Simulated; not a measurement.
# Ga(1−x)In(x)As (zinc blende start): ordered cells across the composition range

Aim: how do volume and zone-centre modes change with x in Ga(1−x)In(x)As (zinc blende start)?

Main program and level: unnamed code; DFT LDA, scalar-relativistic, plane waves, PAW; PAW set soft_1.

## Step 1: The starting structure

The structure is cubic, space group F-43m (No. 216). Conventional cell: a = 5.650 Å, b = 5.650 Å, c = 5.650 Å, α = 90.00°, β = 90.00°, γ = 90.00°. Nearest to Ga lie 4 As at 2.45 Å. Nearest to As lie 4 Ga at 2.45 Å. Farther neighbours are not listed.

As a file:

```cif
data_structure
_symmetry_space_group_name_H-M 'P 1'
_symmetry_Int_Tables_number 1
_cell_length_a 5.6500
_cell_length_b 5.6500
_cell_length_c 5.6500
_cell_angle_alpha 90.000
_cell_angle_beta 90.000
_cell_angle_gamma 90.000
_cell_volume 180.36
loop_
_atom_site_label
_atom_site_type_symbol
_atom_site_fract_x
_atom_site_fract_y
_atom_site_fract_z
_atom_site_occupancy
Ga1 Ga 0.00000 0.00000 0.00000 1
Ga2 Ga 0.50000 0.50000 0.00000 1
Ga3 Ga 0.50000 0.00000 0.50000 1
Ga4 Ga 0.00000 0.50000 0.50000 1
As5 As 0.25000 0.25000 0.25000 1
As6 As 0.75000 0.75000 0.25000 1
As7 As 0.75000 0.25000 0.75000 1
As8 As 0.25000 0.75000 0.75000 1
```

## Step 2: First relaxation: x = 0

The cell for x = 0 and its atoms are relaxed from a typed start.

Input file input.yaml:

```yaml
crystal:
  lattice:
    - [5.65, 0.0, 0.0]
    - [0.0, 5.65, 0.0]
    - [0.0, 0.0, 5.65]
  atoms:
    - { symbol: Ga, position: [0.0, 0.0, 0.0] }
    - { symbol: Ga, position: [0.5, 0.5, 0.0] }
    - { symbol: Ga, position: [0.5, 0.0, 0.5] }
    - { symbol: Ga, position: [0.0, 0.5, 0.5] }
    - { symbol: As, position: [0.25, 0.25, 0.25] }
    - { symbol: As, position: [0.75, 0.75, 0.25] }
    - { symbol: As, position: [0.75, 0.25, 0.75] }
    - { symbol: As, position: [0.25, 0.75, 0.75] }
kpoints:
  mp_grid: { grid: [6, 6, 6], shift: [0.5, 0.5, 0.5] }
hamiltonian:
  xc: lda
  pseudopotentials: { kind: paw, paw: { folder: soft_1 }, xc_functional: pbe }
scf:
  occupations: { method: gaussian, width: 0.02 }
output:
  forces: true
  stress: true
  eigenvalues: true
relax:
  adjacent_minimum: "off"
  f_tol: 0.004
  max_steps: 80
  cell: { stress_tol: 0.04 }
```

Command:

```
> dft run input.yaml --threads 8 --pin off --max-ram 16384MiB --backend cpu --events-out ev --progress --plain --runs-dir out
```

Numbers of over 12 decimals in the logs are rounded to 6 here.

What it wrote:

```text
Engine: dft, aarch64-unknown-linux-gnu
Pseudopotentials: kind: paw
Pseudopotential: Ga, paw, valence charge 13, recommended cutoff 420 eV (normal), soft_1/Ga.paw
Pseudopotential: As, paw, valence charge 15, recommended cutoff 420 eV (normal), soft_1/As.paw
Functional definition: SPW92
  exchange = slater_x
  correlation = pw_c
Crystal: 8 atoms, lattice volume = 180.362 Å³
[...]
- [5.603125, 0, 0]
    - [0, 5.603125, 0]
    - [0, 0, 5.603125]
  atoms:
    - { symbol: Ga, position: [0, 0, 0] }
    - { symbol: Ga, position: [0.5, 0.5, 0] }
    - { symbol: Ga, position: [0.5, 0, 0.5] }
    - { symbol: Ga, position: [0, 0.5, 0.5] }
    - { symbol: As, position: [0.25, 0.25, 0.25] }
    - { symbol: As, position: [0.750000, 0.750000, 0.25] }
    - { symbol: As, position: [0.750000, 0.25, 0.750000] }
    - { symbol: As, position: [0.25, 0.750000, 0.750000] }
[key lines of the parts left out:]
SCF converged after 6 iterations
Free energy (F): -33925.229016 eV
Fermi energy:    8.405541 eV
P = ⅓ Tr σ = 0.0100 GPa (0.100 kbar)
```

Run time: 8.2 s. Hardware: 8 threads of Arm Neoverse V2, shared host; peak memory 0.72 GiB; 54 s of CPU time.

Relaxation path:

```tsv
step	energy less that of the first step (eV)	largest force component (eV/Å)	pressure (GPa)	volume (Å³)
1	0.0000	0.0000	-1.74	180.36
2	-0.0249	0.0000	-0.23	176.48
3	-0.0253	0.0000	0.01	175.91
4*	-0.0246	0.0000	0.01	175.91
```

Relaxation steps marked * repeat the geometry before them on a plane-wave basis chosen anew for their cell, so energy and pressure can jump there.

The run keeps the 96 symmetry operations that it works with, so distortions that break them were not tested.

```tsv
conventional cell, symmetrised	before	after	change
a (Å)	5.650	5.603	-0.8 %
b (Å)	5.650	5.603	-0.8 %
c (Å)	5.650	5.603	-0.8 %
volume (Å³/atom)	22.55	21.99	-2.5 %
```

Numbers from this step:

| Item | Value |
| --- | --- |
| pressure | 0.009980 GPa |
| gap on the k-mesh | 1.103 eV |
| volume per atom | 21.99 Å³ |

The relaxation ends at 21.99 Å³/atom.

The cell shrank by 2.5 % in volume.

## Step 3: A member of the series: x = 0

The relaxation for x = 0 is finished with tight tolerances.

input.yaml, the sections that differ from step 2:

```yaml
crystal:
  lattice:
    - [5.6031253982, 0.0, 0.0]
    - [0.0, 5.6031253982, 0.0]
    - [0.0, 0.0, 5.6031253982]
  atoms:
    - { symbol: Ga, position: [0.0, 0.0, 0.0] }
    - { symbol: Ga, position: [0.5, 0.5, 0.0] }
    - { symbol: Ga, position: [0.5, 0.0, 0.5] }
    - { symbol: Ga, position: [0.0, 0.5, 0.5] }
    - { symbol: As, position: [0.25, 0.25, 0.25] }
    - { symbol: As, position: [0.75, 0.75, 0.25] }
    - { symbol: As, position: [0.75, 0.25, 0.75] }
    - { symbol: As, position: [0.25, 0.75, 0.75] }
scf:
  occupations: { method: fixed }
relax:
  adjacent_minimum: "off"
  f_tol: 0.001
  max_steps: 60
  cell: { stress_tol: 0.01 }
# kpoints, hamiltonian, output: as in step 2
```

What it wrote:

```text
[...]
Crystal: 8 atoms, lattice volume = 175.910 Å³
Basis set: ecut = 420 eV, 3407 PW (Γ)
Bands: 68, of which v1, the nominal top of the filled ones, is band 56 counted from 1 (55 counted from 0)
Symmetry: 96 space group operations
[...]
k-points: 10 of 216 (time reversal used)
[...]
- [5.603341, 0, 0]
    - [0, 5.603341, 0]
    - [0, 0, 5.603341]
  atoms:
    - { symbol: Ga, position: [0, 0, 0] }
    - { symbol: Ga, position: [0.500000, 0.500000, 0] }
    - { symbol: Ga, position: [0.500000, 0, 0.500000] }
    - { symbol: Ga, position: [0, 0.500000, 0.500000] }
    - { symbol: As, position: [0.250000, 0.250000, 0.250000] }
    - { symbol: As, position: [0.75, 0.75, 0.250000] }
    - { symbol: As, position: [0.75, 0.250000, 0.75] }
    - { symbol: As, position: [0.250000, 0.75, 0.75] }
[key lines of the parts left out:]
SCF converged after 6 iterations
Free energy (F): -33925.229014 eV
Fermi energy:    7.852532 eV
P = ⅓ Tr σ = 0.0015 GPa (0.015 kbar)
```

The job ended after 5.5 s (8 threads; peak memory 0.69 GiB).

Little changed from the start: no atom moved by 0.005 Å and no cell edge by 0.1 %.

The forces vanish by symmetry.

## Step 4: Zone-centre modes of the member: x = 0

The zone-centre modes follow for x = 0. This cell is a multiple of the primitive cell of the parent lattice, whose zone-edge modes fold onto its centre.

input.yaml, the sections that differ from step 3:

```yaml
crystal:
  lattice:
    - [5.6033405077, 0.0, 0.0]
    - [0.0, 5.6033405077, 0.0]
    - [0.0, 0.0, 5.6033405077]
  atoms:
    - { symbol: Ga, position: [0.0, 0.0, 0.0] }
    - { symbol: Ga, position: [0.5, 0.5, 0.0] }
    - { symbol: Ga, position: [0.5, 0.0, 0.5] }
    - { symbol: Ga, position: [0.0, 0.5, 0.5] }
    - { symbol: As, position: [0.25, 0.25, 0.25] }
    - { symbol: As, position: [0.75, 0.75, 0.25] }
    - { symbol: As, position: [0.75, 0.25, 0.75] }
    - { symbol: As, position: [0.25, 0.75, 0.75] }
output:
  eigenvalues: true
phonons:
  method: dfpt
# kpoints, hamiltonian, scf: as in step 3
# relax: removed
```

What it wrote:

```text
[...]
Crystal: 8 atoms, lattice volume = 175.930 Å³
Basis set: ecut = 420 eV, 3407 PW (Γ), exchange–correlation on 80×80×80 points (8 copies of the dense FFT grid, shifted against one another)
Bands: 68, of which v1, the nominal top of the filled ones, is band 56 counted from 1 (55 counted from 0)
Symmetry: 96 space group operations
k-points: 63 of 216 (irreducible under 2 space group operations, time reversal used)
[...]
SCF iter   1: F=—  HF=-33925.845241 eV  |F-HF|=—  |Δ(HF+E_count)|=         —  Δρ=4.25e-2  dr2=2.01e0  ethr=3.10e-3  ⟨swp⟩=4.8  Hψ=13636  notcnv=0  defer=542
[...]
SCF iter  11: F=-33925.229016 eV  HF=-33925.229016 eV  |F-HF|=2.18e-11  |Δ(HF+E_count)|=  7.28e-11  Δρ=6.67e-8  dr2=5.63e-12  ethr=1.00e-12  ⟨swp⟩=12.0  Hψ=26329  notcnv=0
SCF 1 converged in 11 iterations: F = -33925.229016 eV  dr2 = 5.63e-12
[...]
DFPT response loops at Γ: preconditioner auto → Resta (q_TF=auto, 2.530 Å⁻¹)  ε∞=7.4 (no band partly filled); β = 1.00, the filter's whole step (`scf.mixing.beta` (0.50) is not read by the response loops at its default; to damp them type it under 1.00, their step now; it binds the ground state too); Broyden in place of MSR1
SCF converged after 11 iterations
Free energy (F): -33925.229016 eV
[...]
Internal energy: -33925.229016 eV  (E = F + TS)
E sigma→0 (E₀):  -33925.229016 eV
Fermi energy:    7.852532 eV
[...]
--- Band table (eV; the first three rows and the last of 63) ---
  k-point 0: bands = [... 52 lower, 5.2721, 6.7199, 7.8525, 7.8525, 9.3198, 9.4224, 9.4224, 9.4224, ... 8 higher]
  k-point 1: bands = [... 52 lower, 5.5036, 5.5199, 7.2864, 7.3730, 9.5448, 10.0981, 10.0981, 10.1827, ... 8 higher]
  k-point 2: bands = [... 52 lower, 5.7566, 5.9508, 6.5156, 6.5751, 9.8790, 10.3878, 11.0771, 11.2744, ... 8 higher]
  k-point 62: bands = [... 52 lower, 5.7566, 5.9508, 6.5156, 6.5751, 9.8790, 10.3878, 11.0771, 11.2744, ... 8 higher]
--- Phonons (Γ-DFPT): 2 representative perturbations + reference, on 63 of 216 k-points (Σ response iterations 8) ---
  k mesh reduced under 2 symmetry operations, with k and −k counted as one. Each operation leaves every solved perturbation unchanged. A smaller set is not used because it would not reduce the number of displacements times k-points to solve
  ASR residual: 6.686e-5 → 0.000e0 eV/Å²; symmetrization residual: 8.211e-6 eV/Å²
  ASR residual per site (eV/Å²): 6.69e-5 6.69e-5 6.69e-5 6.69e-5 4.21e-5 4.21e-5 4.21e-5 4.21e-5
  Γ frequencies (cm⁻¹): 0.00 0.00 0.00 75.38 75.38 75.38 75.38 75.38 75.38 220.83 220.83 220.83 236.03 236.03 236.03 253.60 253.60 253.60 253.60 253.60 253.60 268.74 268.74 268.74
  non-analytic LO–TO correction: not included (Born effective charges unavailable; polar crystals: no LO–TO splitting at Γ)
```

Elapsed: 41 s, on 8 threads; peak memory 2.7 GiB; 5.2 min of CPU time.

The column dr2 measures how far the density is from self-consistency, as an energy; F and HF (Harris–Foulkes) agree once it is small.

This step gave:

```yaml
sum_rule_residual_before_enforcement: 6.69e-5 eV/Å²
highest_mode_at_the_zone_centre_of_this_cell_no_lo_to_term: 268.7 cm⁻¹
lowest_mode_at_the_zone_centre_of_this_cell_translations_apart: 75.38 cm⁻¹
```

Without the LO-TO term. Patterns of degenerate modes are one choice out of their space. Modes at Γ, with each element's share of the kinetic energy:

```tsv
mode	frequency (cm⁻¹)	Ga %	As %
1	0.0	48	52
2	0.0	48	52
3	0.0	48	52
4	75.4	56	44
5	75.4	56	44
6	75.4	56	44
7	75.4	56	44
8	75.4	56	44
9	75.4	56	44
10	220.8	0	100
11	220.8	0	100
12	220.8	0	100
13	236.0	100	0
14	236.0	100	0
15	236.0	100	0
16	253.6	44	56
17	253.6	44	56
18	253.6	44	56
19	253.6	44	56
20	253.6	44	56
21	253.6	44	56
22	268.7	52	48
23	268.7	52	48
24	268.7	52	48
```

Displacements in mode 6 (75.4 cm⁻¹), the largest set to 1:
```
Ga1  0.00 -0.50 -1.00
Ga2  0.05 -0.11  1.00
Ga3 -0.05  0.50 -0.04
Ga4  0.00  0.11  0.04
As5 -0.70 -0.39 -0.18
As6  0.18  0.43  0.18
As7 -0.18  0.39  0.14
As8  0.70 -0.43 -0.14
```

Displacements in mode 14 (236.0 cm⁻¹), the largest set to 1:
```
Ga1 -0.02 -1.00  0.08
Ga2  0.02  1.00  0.08
Ga3  0.02 -1.00 -0.08
Ga4 -0.02  1.00 -0.08
As5  0.00  0.00  0.00
As6  0.00  0.00  0.00
As7  0.00  0.00  0.00
As8  0.00  0.00  0.00
```

Without the field, and with the three translations set apart, the lowest mode of the cell is real, 75.4 cm⁻¹, and the highest lies at 268.7 cm⁻¹.

## Step 5: First relaxation: x = 1

The cell for x = 1 and its atoms are relaxed from a typed start.

System of this step: InAs. Symmetry: F-43m, No. 216, cubic system. Conventional cell: a = 6.060 Å, b = 6.060 Å, c = 6.060 Å, α = 90.00°, β = 90.00°, γ = 90.00°. Nearest to As lie 4 In at 2.62 Å. Nearest to In lie 4 As at 2.62 Å. Farther neighbours are not listed.

Input file input.yaml:

```yaml
crystal:
  lattice:
    - [6.06, 0.0, 0.0]
    - [0.0, 6.06, 0.0]
    - [0.0, 0.0, 6.06]
  atoms:
    - { symbol: As, position: [0.25, 0.25, 0.25] }
    - { symbol: As, position: [0.75, 0.75, 0.25] }
    - { symbol: As, position: [0.75, 0.25, 0.75] }
    - { symbol: As, position: [0.25, 0.75, 0.75] }
    - { symbol: In, position: [0.0, 0.0, 0.0] }
    - { symbol: In, position: [0.5, 0.5, 0.0] }
    - { symbol: In, position: [0.5, 0.0, 0.5] }
    - { symbol: In, position: [0.0, 0.5, 0.5] }
kpoints:
  mp_grid: { grid: [6, 6, 6], shift: [0.5, 0.5, 0.5] }
hamiltonian:
  xc: lda
  pseudopotentials: { kind: paw, paw: { folder: soft_1 }, xc_functional: pbe }
scf:
  occupations: { method: gaussian, width: 0.02 }
output:
  forces: true
  stress: true
  eigenvalues: true
relax:
  adjacent_minimum: "off"
  f_tol: 0.004
  max_steps: 80
  cell: { stress_tol: 0.04 }
```

What it wrote:

```text
[...]
Crystal: 8 atoms, lattice volume = 222.545 Å³
Basis set: ecut = 420 eV, 4385 PW (Γ)
Bands: 68, of which v1, the nominal top of the filled ones, is band 56 counted from 1 (55 counted from 0)
Symmetry: 96 space group operations
[...]
k-points: 10 of 216 (time reversal used)
[...]
- [6.026174, 0, 0]
    - [0, 6.026174, 0]
    - [0, 0, 6.026174]
  atoms:
    - { symbol: As, position: [0.25, 0.25, 0.25] }
    - { symbol: As, position: [0.750000, 0.750000, 0.25] }
    - { symbol: As, position: [0.750000, 0.25, 0.750000] }
    - { symbol: As, position: [0.25, 0.750000, 0.750000] }
    - { symbol: In, position: [0, 0, 0] }
    - { symbol: In, position: [0.5, 0.5, 0] }
    - { symbol: In, position: [0.5, 0, 0.5] }
    - { symbol: In, position: [0, 0.5, 0.5] }
[key lines of the parts left out:]
SCF converged after 6 iterations
Free energy (F): -40925.209597 eV
Fermi energy:    7.810759 eV
P = ⅓ Tr σ = -0.0197 GPa (-0.197 kbar)
```

Wall time 8.5 s (8 threads); peak memory 0.83 GiB.

Step by step:

```tsv
step	energy less that of the first step (eV)	largest force component (eV/Å)	pressure (GPa)	volume (Å³)
1	0.0000	0.0000	-0.99	222.55
2	-0.0090	0.0000	0.58	216.72
3	-0.0123	0.0000	-0.02	218.84
4*	-0.0118	0.0000	-0.02	218.84
```

Relaxation steps marked * repeat the geometry before them on a plane-wave basis chosen anew for their cell, so energy and pressure can jump there.

The run keeps the 96 symmetry operations that it works with, so distortions that break them were not tested.

```tsv
conventional cell, symmetrised	before	after	change
a (Å)	6.060	6.026	-0.6 %
b (Å)	6.060	6.026	-0.6 %
c (Å)	6.060	6.026	-0.6 %
volume (Å³/atom)	27.82	27.35	-1.7 %
```

The relaxation ends at 27.35 Å³/atom.

The cell shrank by 1.7 % in volume.

## Step 6: Relaxation of a member: x = 1

The relaxation for x = 1 is finished with tight tolerances.

input.yaml, the sections that differ from step 5:

```yaml
crystal:
  lattice:
    - [6.0261737359, 0.0, 0.0]
    - [0.0, 6.0261737359, 0.0]
    - [0.0, 0.0, 6.0261737359]
  atoms:
    - { symbol: As, position: [0.25, 0.25, 0.25] }
    - { symbol: As, position: [0.75, 0.75, 0.25] }
    - { symbol: As, position: [0.75, 0.25, 0.75] }
    - { symbol: As, position: [0.25, 0.75, 0.75] }
    - { symbol: In, position: [0.0, 0.0, 0.0] }
    - { symbol: In, position: [0.5, 0.5, 0.0] }
    - { symbol: In, position: [0.5, 0.0, 0.5] }
    - { symbol: In, position: [0.0, 0.5, 0.5] }
scf:
  occupations: { method: fixed }
relax:
  adjacent_minimum: "off"
  f_tol: 0.001
  max_steps: 60
  cell: { stress_tol: 0.01 }
# kpoints, hamiltonian, output: as in step 5
```

What it wrote:

```text
[...]
Crystal: 8 atoms, lattice volume = 218.839 Å³
Basis set: ecut = 420 eV, 4337 PW (Γ)
Bands: 68, of which v1, the nominal top of the filled ones, is band 56 counted from 1 (55 counted from 0)
Symmetry: 96 space group operations
[...]
k-points: 10 of 216 (time reversal used)
[...]
- [6.025517, 0, 0]
    - [0, 6.025517, 0]
    - [0, 0, 6.025517]
  atoms:
    - { symbol: As, position: [0.25, 0.25, 0.25] }
    - { symbol: As, position: [0.750000, 0.750000, 0.25] }
    - { symbol: As, position: [0.750000, 0.25, 0.750000] }
    - { symbol: As, position: [0.25, 0.750000, 0.750000] }
    - { symbol: In, position: [0, 0, 0] }
    - { symbol: In, position: [0.5, 0.5, 0] }
    - { symbol: In, position: [0.5, 0, 0.5] }
    - { symbol: In, position: [0, 0.5, 0.5] }
[key lines of the parts left out:]
SCF converged after 4 iterations
Free energy (F): -40925.209612 eV
Fermi energy:    7.406951 eV
P = ⅓ Tr σ = -0.0001 GPa (-0.001 kbar)
```

Elapsed: 8.4 s, on 8 threads; peak memory 0.81 GiB; 60 s of CPU time.

Little changed from the start: no atom moved by 0.005 Å and no cell edge by 0.1 %.

The forces vanish by symmetry.

## Step 7: Modes of this member: x = 1

The zone-centre modes follow for x = 1. This cell is a multiple of the primitive cell of the parent lattice, whose zone-edge modes fold onto its centre.

input.yaml, the sections that differ from step 6:

```yaml
crystal:
  lattice:
    - [6.0255170865, 0.0, 0.0]
    - [0.0, 6.0255170865, 0.0]
    - [0.0, 0.0, 6.0255170865]
  atoms:
    - { symbol: As, position: [0.25, 0.25, 0.25] }
    - { symbol: As, position: [0.75, 0.75, 0.25] }
    - { symbol: As, position: [0.75, 0.25, 0.75] }
    - { symbol: As, position: [0.25, 0.75, 0.75] }
    - { symbol: In, position: [0.0, 0.0, 0.0] }
    - { symbol: In, position: [0.5, 0.5, 0.0] }
    - { symbol: In, position: [0.5, 0.0, 0.5] }
    - { symbol: In, position: [0.0, 0.5, 0.5] }
output:
  eigenvalues: true
phonons:
  method: dfpt
# kpoints, hamiltonian, scf: as in step 6
# relax: removed
```

What it wrote:

```text
[...]
Crystal: 8 atoms, lattice volume = 218.768 Å³
Basis set: ecut = 420 eV, 4337 PW (Γ), exchange–correlation on 96×96×96 points (8 copies of the dense FFT grid, shifted against one another)
Bands: 68, of which v1, the nominal top of the filled ones, is band 56 counted from 1 (55 counted from 0)
Symmetry: 96 space group operations
k-points: 63 of 216 (irreducible under 2 space group operations, time reversal used)
[...]
k-point 1: bands = [... 52 lower, 5.1848, 5.4052, 6.9550, 7.0115, 9.0636, 9.2711, 9.6969, 9.6969, ... 8 higher]
  k-point 2: bands = [... 52 lower, 5.6573, 5.8056, 6.3053, 6.3532, 9.6179, 9.8918, 10.2780, 10.2788, ... 8 higher]
  k-point 62: bands = [... 52 lower, 5.6573, 5.8056, 6.3053, 6.3532, 9.6179, 9.8918, 10.2780, 10.2788, ... 8 higher]
[...]
ASR residual: 8.240e-5 → 0.000e0 eV/Å²; symmetrization residual: 1.351e-5 eV/Å²
[...]
[key lines of the parts left out:]
SCF converged after 10 iterations
Free energy (F): -40925.209613 eV
Fermi energy:    7.406950 eV
```

Elapsed: 53 s, on 8 threads; peak memory 3.2 GiB; 6.8 min of CPU time.

Without the LO-TO term. Patterns of degenerate modes are one choice out of their space. The modes at Γ (shares of kinetic energy by element, %):

```tsv
mode	frequency (cm⁻¹)	As %	In %
1	0.0	39	61
2	0.0	39	61
3	0.0	39	61
4	49.8	31	69
5	49.8	31	69
6	49.8	31	69
7	49.8	31	69
8	49.8	31	69
9	49.8	31	69
10	168.3	0	100
11	168.3	0	100
12	168.3	0	100
13	197.1	100	0
14	197.1	100	0
15	197.1	100	0
16	215.3	61	39
17	215.3	61	39
18	215.3	61	39
19	215.9	69	31
20	215.9	69	31
21	215.9	69	31
22	215.9	69	31
23	215.9	69	31
24	215.9	69	31
```

Displacements in mode 7 (49.8 cm⁻¹), the largest set to 1:
```
As1 -0.60  0.82  0.41
As2 -0.21 -0.07 -0.41
As3  0.21 -0.82 -0.43
As4  0.60  0.07  0.43
In5  0.45  0.02  0.31
In6  0.47 -1.00 -0.31
In7 -0.47 -0.02 -0.77
In8 -0.45  1.00  0.77
```

Displacements in mode 22 (215.9 cm⁻¹), the largest set to 1:
```
As1  0.10  0.35 -1.00
As2  0.06 -0.52  1.00
As3 -0.06 -0.35 -0.48
As4 -0.10  0.52  0.48
In5  0.44  0.10 -0.25
In6 -0.35 -0.18  0.25
In7  0.35 -0.10  0.22
In8 -0.44  0.18 -0.22
```

Without the field, and with the three translations set apart, the lowest mode of the cell is real, 49.8 cm⁻¹, and the highest lies at 215.9 cm⁻¹.

(Part 1 of 2 ends here.)

[Logs are printed without paths, hosts, clocks, repeated set-up lines and the standing remarks that a program may print on its own settings, such as how far it seeks lower states.]

[Hosts, paths, dates, database ids (printed as entryN), source tags and the programs' standing remarks are cut or masked in the printed files.]
